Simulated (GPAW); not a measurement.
# Ti K ELNES/XANES of Ti3Se4 (C2/m) from DFT, part 2 of 3

What does one-electron theory with a core hole give for the Ti K edge of Ti3Se4 (C2/m)?

GPAW 26.7.0; X-ray absorption from dipole matrix elements to empty bands, plane-wave PAW LDA.

So far. Step 2 (Ground state of the crystal): The mesh shows no gap, so the system is treated as a metal and the core electron is put at the Fermi level (neutral cell).

**4. Spectrum with XCH, Ti atom 5**

The holes are 7.0 Å apart. In GPAW the data set carries the hole's charge, so charge=0 means a charged cell and charge=-1 a neutral one. The excited electron is kept in the cell, where it fills the lowest empty states and screens the hole. After the field has converged, empty bands are computed with the density fixed and the dipole matrix elements are summed.

The absorber has 1 Se at 2.54 Å, 2 Se at 2.55 Å, 2 Se at 2.67 Å and 1 Se at 2.80 Å (distorted octahedral, site symmetry m).

File xas.py:

```python
import numpy as np
from ase import Atoms
from ase.parallel import parprint, paropen
from gpaw import GPAW, PW, FermiDirac, Mixer, MixerDif, setup_paths
from gpaw.test import gen
setup_paths.insert(0, '.')
gen('Ti', name='fch1s', xcname='LDA', corehole=(1, 0, 1), write_xml=True)
from gpaw.mpi import world
world.barrier()

atoms = Atoms('Se8Ti6',
    cell=[[6.8138395, -1.80230461, 0],
     [3.80797074, 1.80230461, 5.73754526],
     [0, -7.20921844, 0]],
    scaled_positions=[[0.77269676, 0.45201228, 0.16982888],
     [0.77269676, 0.45201228, 0.66982888],
     [0.22730324, 0.54798772, 0.83017112],
     [0.22730324, 0.54798772, 0.33017112],
     [0.70084849, 0.02905775, 0.83205231],
     [0.70084849, 0.02905775, 0.33205231],
     [0.29915151, 0.97094225, 0.16794769],
     [0.29915151, 0.97094225, 0.66794769],
     [0.20849584, 0.29647724, 0.02199535],
     [0.20849584, 0.29647724, 0.52199535],
     [0.79150416, 0.70352276, 0.97800465],
     [0.79150416, 0.70352276, 0.47800465],
     [0, 0, 0],
     [0, 0, 0.5]],
    pbc=True)
atoms.calc = calc = GPAW(legacy_gpaw=True, mode=PW(430, force_complex_dtype=True), xc='LDA', setups={8: 'fch1s'},
    kpts={'size': (3, 3, 3), 'gamma': True}, occupations=FermiDirac(0.1),
    charge=-1, mixer=Mixer(0.1, 5, 50), maxiter=150,
    convergence={'density': 0.0001, 'eigenstates': 1e-6}, txt='scf.txt')
energy = atoms.get_potential_energy() + calc.get_reference_energy()
ef = calc.get_fermi_level()
out = dict(energy=energy, fermi=ef, forces=atoms.get_forces().tolist())
parprint(f'all-electron energy {energy:.4f} eV, Fermi level {ef:.4f} eV')
ev = np.array([[calc.get_eigenvalues(k, s) for k in range(len(calc.get_ibz_k_points()))] for s in range(calc.get_number_of_spins())])
out['homo'], out['lumo'], out['counts'] = ev[ev < ef].max(), ev[ev > ef].min(), sorted(set((ev < ef).sum((0, 2)).tolist()))
out['filled'] = (ev[:, 0] < ef).sum(1).tolist()

from ase.units import Ha
from gpaw.xas import dipole_matrix_elements
nb = int(calc.get_number_of_electrons() / 2) + 200
top, nb = nb, nb + 8 + nb // 12
nscf = calc.fixed_density(kpts={'size': (3, 3, 3), 'gamma': True}, nbands=nb,
    convergence={'bands': top, 'eigenstates': 5e-3}, maxiter=60, txt='nscf.txt')
cell = atoms.cell.array
ops = [cell.T @ U.T @ np.linalg.inv(cell.T) for U in nscf.wfs.kd.symmetry.op_scc]
E = np.arange(-6, 34, 0.1)
fwhm = np.interp(E, [4, 25], [0.94, 3.5])
Y, X, zero, highest = 0, 0, 1e9, 1e9
for spin in range(nscf.get_number_of_spins()):
    wfs = nscf.wfs
    mine = wfs.bd.get_slice()  # this rank's bands
    A = dipole_matrix_elements(wfs.setups[8])
    eps = np.zeros((wfs.kd.nibzkpts, nb))
    d = np.zeros((3, A.shape[1], wfs.kd.nibzkpts, nb), complex)
    for kpt in wfs.kpt_u:
        if kpt.s == spin and 8 in kpt.P_ani:
            eps[kpt.k, mine] = kpt.eps_n * Ha
            d[:, :, kpt.k, mine] = (kpt.weight * wfs.nspins / 2) ** 0.5 * np.inner(A, kpt.P_ani[8])
    world.sum(eps)
    world.sum(d)
    T = np.einsum('amkn,bmkn->abkn', d, d.conj()).real
    T = sum(np.einsum('ai,ijkn,bj->abkn', R, T, R) for R in ops) / len(ops)
    empty = eps > ef
    zero, highest = min(zero, eps[empty].min()), min(highest, eps[:, top - 1].min())
    lines = [(eps, T, empty)] if spin == 0 else lines + [(eps, T, empty)]
for eps, T, empty in lines:
    f = np.einsum('aakn->akn', T).reshape(3, -1)
    x = eps.ravel() - zero
    w = np.interp(x, E, fwhm) / 2.35482
    g = np.exp(-0.5 * ((E[:, None] - x) / w) ** 2) / (w * (2 * np.pi) ** 0.5)
    Y = Y + (f * empty.ravel()) @ g.T
    X = X + (f * ~empty.ravel()) @ g.T
out.update(E=E.round(2).tolist(), xas=Y.tolist(), xes=X.tolist(), zero=zero, valid=highest - zero, nk=len(eps), nb=nb)
for i in range(0, len(E), 10):
    parprint(f'{E[i]:7.2f}', *(f'{v:10.3e}' for v in Y[:, i]))
import json
with paropen('out.json', 'w') as f:
    json.dump(out, f)
```

Started as:

```sh
> OMP_NUM_THREADS=1 mpirun -n 4 gpaw python xas.py
```

Numbers of over 12 decimals in the logs are rounded to 6 here.

Log:

```text
Input parameters:
  charge: -1
  convergence: {density: 0.0001,
                eigenstates: 1e-06}
  kpts: {gamma: True,
         size: (3, 3, 3)}
  maxiter: 150
  mixer: {backend: pulay,
          beta: 0.1,
          method: separate,
          nmaxold: 5,
          weight: 50}
  mode: {ecut: 430.0,
         force_complex_dtype: True,
         name: pw}
  occupations: {fixmagmom: False,
                name: fermi-dirac,
                width: 0.1}
  setups: {8: fch1s}

Initialize ...

[... PAW data sets ...]

Reference energy: -662198.744138  # eV

Spin-paired calculation

[... convergence settings ...]
Symmetries present (total): 1
  [... symmetry matrices ...]

27 k-points: 3 x 3 x 3 Monkhorst-Pack grid
14 k-points in the irreducible part of the Brillouin zone
       k-points in crystal coordinates                weights
   0:     0.00000000    0.00000000    0.00000000          1/27
   1:     0.00000000    0.00000000    0.33333333          2/27
   2:     0.00000000    0.33333333   -0.33333333          2/27
   3:     0.00000000    0.33333333    0.00000000          2/27
   4:     0.00000000    0.33333333    0.33333333          2/27
   5:     0.33333333   -0.33333333   -0.33333333          2/27
   6:     0.33333333   -0.33333333    0.00000000          2/27
   7:     0.33333333   -0.33333333    0.33333333          2/27
   8:     0.33333333    0.00000000   -0.33333333          2/27
   9:     0.33333333    0.00000000    0.00000000          2/27
          ...
  13:     0.33333333    0.33333333    0.33333333          2/27

Wave functions: Plane wave expansion
  Cutoff energy: 430.000 eV
  Number of coefficients (min, max): 5684, 5728
  Pulay-stress correction: 0.000000 eV/Ang^3 (de/decut=0.000000)
  Using FFTW library
  Wavefunction extrapolation:
    Improved wavefunction reuse through dual PAW basis

Occupation numbers: Fermi-Dirac:
  width: 0.1000  # eV

Eigensolver
   Davidson(niter=2)

Densities:
  Coarse grid: 35*35*35 grid
  Fine grid: 70*70*70 grid
  Total Charge: 0.000000

Density mixing:
  Method: separate
  Backend: pulay
  Linear mixing parameter: 0.1
  old densities: 5
  Width of damping distribution: 1.1
  Damping of long wavelength oscillations: 50

[... Hamiltonian set-up ...]
Number of atoms: 14
Number of atomic orbitals: 110
Number of bands in calculation: 77
Number of valence electrons: 121
Bands to converge: occupied

... initialized

Initializing position-dependent things.

Density initialized from atomic densities
Creating initial wave functions:
  77 bands from LCAO basis set

                          Se

                        Se

                    Se        Ti
                  Ti        Se
                 Se        Ti
            Ti  Ti        Se

         Ti           Se

                   Se

Atomic positions and initial magnetic moments

Positions:
   0 Se     6.986281   -1.802305    2.593441    ( 0.0000,  0.0000,  0.0000)
   1 Se     6.986281   -5.406914    2.593441    ( 0.0000,  0.0000,  0.0000)
   2 Se     3.635529   -5.406914    3.144104    ( 0.0000,  0.0000,  0.0000)
   3 Se     3.635529   -1.802305    3.144104    ( 0.0000,  0.0000,  0.0000)
   4 Se     4.886120   -7.209218    0.166720    ( 0.0000,  0.0000,  0.0000)
   5 Se     4.886120   -3.604609    0.166720    ( 0.0000,  0.0000,  0.0000)
   6 Se     5.735690   -0.000000    5.570825    ( 0.0000,  0.0000,  0.0000)
[...]
11 Ti     8.072176   -3.604609    4.036494    ( 0.0000,  0.0000,  0.0000)
  12 Ti     0.000000    0.000000    0.000000    ( 0.0000,  0.0000,  0.0000)
  13 Ti     0.000000   -3.604609    0.000000    ( 0.0000,  0.0000,  0.0000)

Unit cell:
           periodic     x           y           z      points  spacing
  1. axis:    yes    6.813840   -1.802305    0.000000    35     0.1622
  2. axis:    yes    3.807971    1.802305    5.737545    35     0.1639
  3. axis:    yes    0.000000   -7.209218    0.000000    35     0.1800

  Lengths:   7.048171   7.118172   7.209218
  Angles:  104.666816  75.184198  63.100116

Effective grid spacing dv^(1/3) = 0.1873

iter:   1  -149.337471
iter:   2  -116.399200   -0.21  -1.03
iter:   3  -108.307085   -1.16  -1.24
iter:   4  -107.607221   -1.35  -1.36
iter:   5  -107.385488   -2.03  -1.38
iter:   6  -107.087039   -1.69  -1.45
iter:   7  -106.890315   -2.00  -1.64
iter:   8  -106.882421   -2.54  -1.84
iter:   9  -106.879353c  -2.81  -2.00
iter:  10  -106.876718c  -2.83  -2.15
iter:  11  -106.875232c  -3.38  -2.40
iter:  12  -106.872224c  -3.67  -2.60
iter:  13  -106.868359c  -3.78  -2.64
iter:  14  -106.869561c  -3.92  -2.72
iter:  15  -106.869023c  -4.43  -2.78
[...]
iter:  19  -106.868718c  -5.27  -3.19
iter:  20  -106.869025c  -5.82  -3.32
iter:  21  -106.869021c  -5.71  -3.37
iter:  22  -106.869153c  -6.04c -3.55
iter:  23  -106.869239c  -6.34c -3.66
iter:  24  -106.868810c  -6.23c -3.87
iter:  25  -106.869092c  -6.47c -3.84
iter:  26  -106.869062c  -7.07c -4.34c

Converged after 26 iterations.

Dipole moment: (0.381482, -0.281880, 0.091917) |e|*Ang

Energy contributions relative to reference atoms: (reference = -662198.744138)

Kinetic:        +96.429407
Potential:      -98.650373
External:        +0.000000
XC:            -103.415690
Entropy (-ST):   -0.466828
Local:           -0.998991
SIC:             +0.000000
--------------------------
Free energy:   -107.102476
Extrapolated:  -106.869062

Showing only first 2 kpts
 Kpt  Band  Eigenvalues  Occupancy
  0    58      6.84291    1.99376
  0    59      6.89988    1.98900
  0    60      7.18590    1.82389
  0    61      7.41581    1.01923

  1    58      7.08513    1.93190
  1    59      7.21743    1.76624
  1    60      7.41409    1.02786
[...]
Fermi level: 7.41966

No gap
No difference between direct/indirect transitions

Forces in eV/Ang:
  0 Se    0.48679    0.00372   -0.25720
  1 Se    0.26378   -0.01358   -0.22352
  2 Se   -0.39812   -0.18418    0.03489
  3 Se   -0.38885    0.19091    0.04374
  4 Se   -0.09044    0.01015    0.02952
  5 Se    0.11683   -0.01120   -0.07435
  6 Se   -0.01965    0.19022    0.20351
[...]
11 Ti    0.21245    0.22619   -0.13644
 12 Ti    0.13257    0.00976    0.08181
 13 Ti   -0.00248   -0.00790   -0.01423
Scalar-relativistic atomic LDA calculation for Ti (Titanium, Z=22)
Core hole in 1s state (1s occupation: 1.0)
600 radial gridpoints.
|------------------------------------------------|
|------------------------------------------------|
[... the atom generator's iteration count ...]

Energy contributions:
-------------------------
Kinetic:     +672.671614
XC:           -34.028348
Potential:  -1307.172598
-------------------------
Total:       -668.529332

state      eigenvalue         ekin         rmax
-----------------------------------------------
1s^1.0 :  -187.828620   240.500426        0.045
2s^2.0 :   -22.002726    43.832967        0.262
2p^6.0 :   -18.989232    43.629197        0.209
3s^2.0 :    -2.983269     9.467322        0.829
3p^6.0 :    -2.108060     8.391345        0.840
3d^2.0 :    -0.666650     5.344221        0.850
4s^2.0 :    -0.460559     1.379460        2.509
4p^0.0 :    -0.300118     0.992184        2.957
-----------------------------------------------
(units: Bohr and Hartree)

Generating PAW setup
Kinetic energy of the core from tauc = 593.006445
Cutoffs:
rc(s)=2.400
rc(p)=2.000
rc(d)=2.000
rc(vbar)=1.800
rc(comp)=2.300
rc(nct)=2.400

Kinetic energy of the core states: 589.941539
Charge: 1.0
Core electrons: 9.0
Valence electrons: 12.0
Pseudo-core charge: 0.000000
Shape function alpha=1.890
Pseudo-electron charge 5.350237
state    eigenvalue         norm
--------------------------------
3s(2) :    -2.983269     0.223229
4s(2) :    -0.460559     1.020774
3p(6) :    -2.108060     0.336604
4p(0) :    -0.300118     0.967107
3d(2) :    -0.666650     0.421304
*d    :     0.333350
--------------------------------

Diagonalizing with gridspacing h=0.050

state   all-electron     PAW
-------------------------------
3s:      -2.983269    -2.983558
3p:      -2.108060    -2.108705
3d:      -0.666650    -0.667242
*f:                   -0.026873
-------------------------------
all-electron energy -662305.6132 eV, Fermi level 7.4197 eV
[...]
31.00  4.818e-07  3.938e-07  4.485e-07
  32.00  4.761e-07  3.635e-07  4.384e-07
  33.00  4.616e-07  3.625e-07  4.278e-07
```

Elapsed: 6.5 min, on 4 MPI ranks of AMD EPYC 7571, shared host; peak memory 0.55 GiB.

The Ti K spectrum, Ti atom 5, excited-electron core hole (neutral cell) (energy from the lowest empty level; intensity scaled to a mean of 1 over the first 20 eV; polarised curves are means over the symmetry-equivalent atoms):

```csv
E (eV),isotropic,ε ∥ x,ε ∥ y,ε ∥ z
-2.0,0.00,0.00,0.00,0.00
-1.5,0.00,0.00,0.00,0.00
-1.0,0.00,0.00,0.00,0.00
-0.5,0.03,0.03,0.03,0.03
0.0,0.13,0.13,0.12,0.12
0.5,0.19,0.20,0.19,0.17
1.0,0.20,0.22,0.21,0.16
1.5,0.26,0.32,0.30,0.17
2.0,0.29,0.35,0.32,0.20
2.5,0.24,0.30,0.24,0.20
3.0,0.19,0.21,0.21,0.14
3.5,0.09,0.09,0.11,0.08
4.0,0.13,0.10,0.11,0.18
4.5,0.35,0.27,0.34,0.44
5.0,0.62,0.51,0.68,0.67
5.5,0.82,0.72,0.88,0.87
6.0,1.02,0.91,1.09,1.05
6.5,1.23,1.10,1.35,1.25
7.0,1.44,1.34,1.50,1.49
7.5,1.70,1.69,1.70,1.71
8.0,1.87,1.95,1.89,1.78
8.5,1.90,1.97,1.98,1.75
9.0,1.82,1.82,1.94,1.69
9.5,1.68,1.62,1.81,1.60
10.0,1.50,1.45,1.57,1.47
10.5,1.31,1.33,1.26,1.34
11.0,1.17,1.25,1.03,1.24
11.5,1.14,1.21,0.98,1.22
12.0,1.18,1.22,1.04,1.29
12.5,1.24,1.25,1.11,1.35
13.0,1.27,1.29,1.15,1.37
13.5,1.27,1.29,1.18,1.35
14.0,1.24,1.25,1.17,1.29
14.5,1.18,1.18,1.14,1.23
15.0,1.12,1.12,1.09,1.15
15.5,1.08,1.09,1.05,1.09
16.0,1.05,1.08,1.02,1.05
16.5,1.04,1.07,1.03,1.01
17.0,1.03,1.05,1.06,0.99
17.5,1.04,1.04,1.09,0.99
18.0,1.06,1.07,1.12,1.00
18.5,1.09,1.12,1.13,1.03
19.0,1.12,1.16,1.14,1.06
19.5,1.12,1.17,1.13,1.07
20.0,1.10,1.13,1.11,1.06
20.5,1.07,1.06,1.10,1.04
21.0,1.03,1.00,1.09,1.01
21.5,1.01,0.96,1.09,0.98
22.0,1.00,0.94,1.09,0.97
22.5,1.00,0.93,1.10,0.96
23.0,0.99,0.92,1.10,0.95
23.5,0.99,0.92,1.09,0.95
24.0,0.98,0.91,1.07,0.94
24.5,0.96,0.91,1.03,0.95
25.0,0.95,0.91,0.99,0.96
25.5,0.95,0.92,0.96,0.98
26.0,0.96,0.93,0.94,1.01
26.5,0.97,0.94,0.94,1.02
27.0,0.98,0.96,0.95,1.03
27.5,0.99,0.98,0.96,1.03
28.0,0.99,0.99,0.97,1.02
28.5,0.99,1.00,0.97,1.01
29.0,0.98,1.00,0.95,0.99
29.5,0.97,1.00,0.93,0.97
30.0,0.95,1.00,0.89,0.95
30.5,0.92,0.99,0.85,0.93
31.0,0.90,0.99,0.81,0.92
31.5,0.88,0.98,0.77,0.91
32.0,0.87,0.97,0.74,0.90
```

Main maxima below 30 eV (height): 1.9 eV (0.29), 8.3 eV (1.91), 13.2 eV (1.28), 19.3 eV (1.12) and 28.1 eV (0.99). A K edge sees empty p states. The first eV above the zero hold little dipole weight, as the lowest empty bands are of d character; the main edge, of 4p character, rises through 0.6 near 5 eV above the zero.

The total-energy difference is 4970.23 eV. One term is added: -22.68 eV, since the hole is spin-paired here and a spin-polarised one costs that much less in the free atom (computed apart). The photon energy is then 4947.55 eV. The tabulated edge of the element is 4966 eV. The functional leaves an error in such absolute values: in the free atom LDA prices this hole 13.2 eV below PBE (computed apart), and PBE is itself good to a few eV.

**5. Spectrum with XCH, Ti atom 7**

The holes are 7.0 Å apart. The excited electron is kept in the cell, where it fills the lowest empty states and screens the hole. After the field has converged, empty bands are computed with the density fixed and the dipole matrix elements are summed.

The absorber has 2 Se at 2.60 Å and 4 Se at 2.64 Å (octahedral, site symmetry 2/m).

xas.py, as its differences from that of step 4:

```diff
@@ -29,3 +29,3 @@
     pbc=True)
-atoms.calc = calc = GPAW(legacy_gpaw=True, mode=PW(430, force_complex_dtype=True), xc='LDA', setups={8: 'fch1s'},
+atoms.calc = calc = GPAW(legacy_gpaw=True, mode=PW(430, force_complex_dtype=True), xc='LDA', setups={12: 'fch1s'},
     kpts={'size': (3, 3, 3), 'gamma': True}, occupations=FermiDirac(0.1),
@@ -55,3 +55,3 @@
     mine = wfs.bd.get_slice()  # this rank's bands
-    A = dipole_matrix_elements(wfs.setups[8])
+    A = dipole_matrix_elements(wfs.setups[12])
     eps = np.zeros((wfs.kd.nibzkpts, nb))
@@ -59,5 +59,5 @@
     for kpt in wfs.kpt_u:
-        if kpt.s == spin and 8 in kpt.P_ani:
+        if kpt.s == spin and 12 in kpt.P_ani:
             eps[kpt.k, mine] = kpt.eps_n * Ha
-            d[:, :, kpt.k, mine] = (kpt.weight * wfs.nspins / 2) ** 0.5 * np.inner(A, kpt.P_ani[8])
+            d[:, :, kpt.k, mine] = (kpt.weight * wfs.nspins / 2) ** 0.5 * np.inner(A, kpt.P_ani[12])
     world.sum(eps)
```

Log:

```text
Input parameters:
  charge: -1
  convergence: {density: 0.0001,
                eigenstates: 1e-06}
  kpts: {gamma: True,
         size: (3, 3, 3)}
  maxiter: 150
  mixer: {backend: pulay,
          beta: 0.1,
          method: separate,
          nmaxold: 5,
          weight: 50}
  mode: {ecut: 430.0,
         force_complex_dtype: True,
         name: pw}
  occupations: {fixmagmom: False,
[...]
*d    :     0.333350
--------------------------------

Diagonalizing with gridspacing h=0.050

state   all-electron     PAW
-------------------------------
3s:      -2.983269    -2.983558
3p:      -2.108060    -2.108705
3d:      -0.666650    -0.667242
*f:                   -0.026873
-------------------------------
all-electron energy -662305.4849 eV, Fermi level 7.3853 eV
[...]
32.00  4.684e-07  3.515e-07  4.141e-07
  33.00  4.322e-07  3.427e-07  4.285e-07
[key lines of the parts left out:]
Converged after 22 iterations.
Dipole moment: (0.000000, 0.000000, 0.000000) |e|*Ang
Free energy:   -106.997958
Fermi level: 7.38527
```

Run time: 6.1 min. Hardware: 4 MPI ranks; peak memory 0.55 GiB; 24 min of CPU time.

The Ti K spectrum, Ti atom 7, excited-electron core hole (neutral cell) (energy from the lowest empty level; intensity scaled to a mean of 1 over the first 20 eV; polarised curves are means over the symmetry-equivalent atoms):

```csv
E (eV),isotropic,ε ∥ x,ε ∥ y,ε ∥ z
-2.0,0.00,0.00,0.00,0.00
-1.5,0.00,0.00,0.00,0.00
-1.0,0.00,0.00,0.00,0.00
-0.5,0.02,0.01,0.01,0.02
0.0,0.07,0.06,0.06,0.10
0.5,0.13,0.10,0.13,0.17
1.0,0.20,0.16,0.21,0.24
1.5,0.31,0.24,0.33,0.36
2.0,0.34,0.26,0.36,0.40
2.5,0.29,0.21,0.37,0.31
3.0,0.20,0.13,0.30,0.18
3.5,0.09,0.06,0.14,0.07
4.0,0.12,0.12,0.14,0.11
4.5,0.37,0.37,0.43,0.30
5.0,0.66,0.61,0.82,0.55
5.5,0.88,0.74,1.05,0.83
6.0,1.04,0.81,1.24,1.06
6.5,1.16,1.02,1.35,1.12
7.0,1.33,1.42,1.47,1.08
7.5,1.64,1.90,1.80,1.22
8.0,1.92,2.22,2.05,1.49
8.5,2.01,2.23,2.05,1.74
9.0,1.88,1.92,1.89,1.82
9.5,1.64,1.54,1.65,1.74
10.0,1.41,1.31,1.35,1.58
10.5,1.24,1.23,1.08,1.40
11.0,1.14,1.18,0.96,1.29
11.5,1.15,1.13,1.00,1.31
12.0,1.22,1.12,1.11,1.43
12.5,1.29,1.17,1.17,1.53
13.0,1.29,1.21,1.17,1.50
13.5,1.23,1.19,1.13,1.37
14.0,1.15,1.16,1.08,1.21
14.5,1.09,1.14,1.05,1.09
15.0,1.07,1.13,1.06,1.02
15.5,1.07,1.14,1.08,1.00
16.0,1.07,1.13,1.09,1.00
16.5,1.07,1.12,1.10,1.00
17.0,1.07,1.12,1.10,1.00
17.5,1.08,1.15,1.09,1.01
18.0,1.11,1.18,1.09,1.05
18.5,1.13,1.20,1.10,1.09
19.0,1.13,1.18,1.10,1.11
19.5,1.10,1.12,1.10,1.09
20.0,1.06,1.04,1.09,1.05
20.5,1.01,0.96,1.08,1.00
21.0,0.98,0.90,1.07,0.96
21.5,0.96,0.86,1.07,0.97
22.0,0.96,0.83,1.06,1.00
22.5,0.97,0.82,1.06,1.03
23.0,0.97,0.82,1.04,1.06
23.5,0.97,0.83,1.02,1.06
24.0,0.96,0.86,1.00,1.04
24.5,0.95,0.89,0.97,1.00
25.0,0.94,0.92,0.94,0.96
25.5,0.93,0.95,0.92,0.93
26.0,0.92,0.96,0.90,0.91
26.5,0.92,0.96,0.90,0.90
27.0,0.92,0.96,0.90,0.90
27.5,0.93,0.96,0.91,0.91
28.0,0.94,0.97,0.92,0.92
28.5,0.94,0.99,0.93,0.91
29.0,0.94,1.01,0.92,0.90
29.5,0.94,1.03,0.90,0.89
30.0,0.92,1.03,0.87,0.87
30.5,0.90,1.03,0.83,0.85
31.0,0.88,1.01,0.78,0.84
31.5,0.85,0.98,0.74,0.83
32.0,0.83,0.94,0.71,0.83
```

Main maxima below 30 eV (height): 1.9 eV (0.34), 8.4 eV (2.01), 12.8 eV (1.30) and 18.8 eV (1.13). 

The total-energy difference is 4970.36 eV. With the free-atom term of -22.68 eV for this edge, the photon energy is 4947.68 eV.

(Part 2 of 3 ends here.)

[Banner, clock and machine lines of the logs are left out without a mark of their own.]

[Logs are printed without paths, hosts, clocks, repeated set-up lines and the standing remarks that a program may print on its own settings, such as how far it seeks lower states.]

[Hosts, paths, dates, database ids (printed as entryN), source tags and the programs' standing remarks are cut or masked in the printed files.]

[Lists of maxima count a maximum above −3 eV only where it reaches 4 % of the highest in the window and stands out from its surroundings by 2 % of it (1.5 % where it reaches 55 %); shoulders and weaker maxima are passed over, and of the rest the first, up to two pre-edge ones and the few strongest are named.]
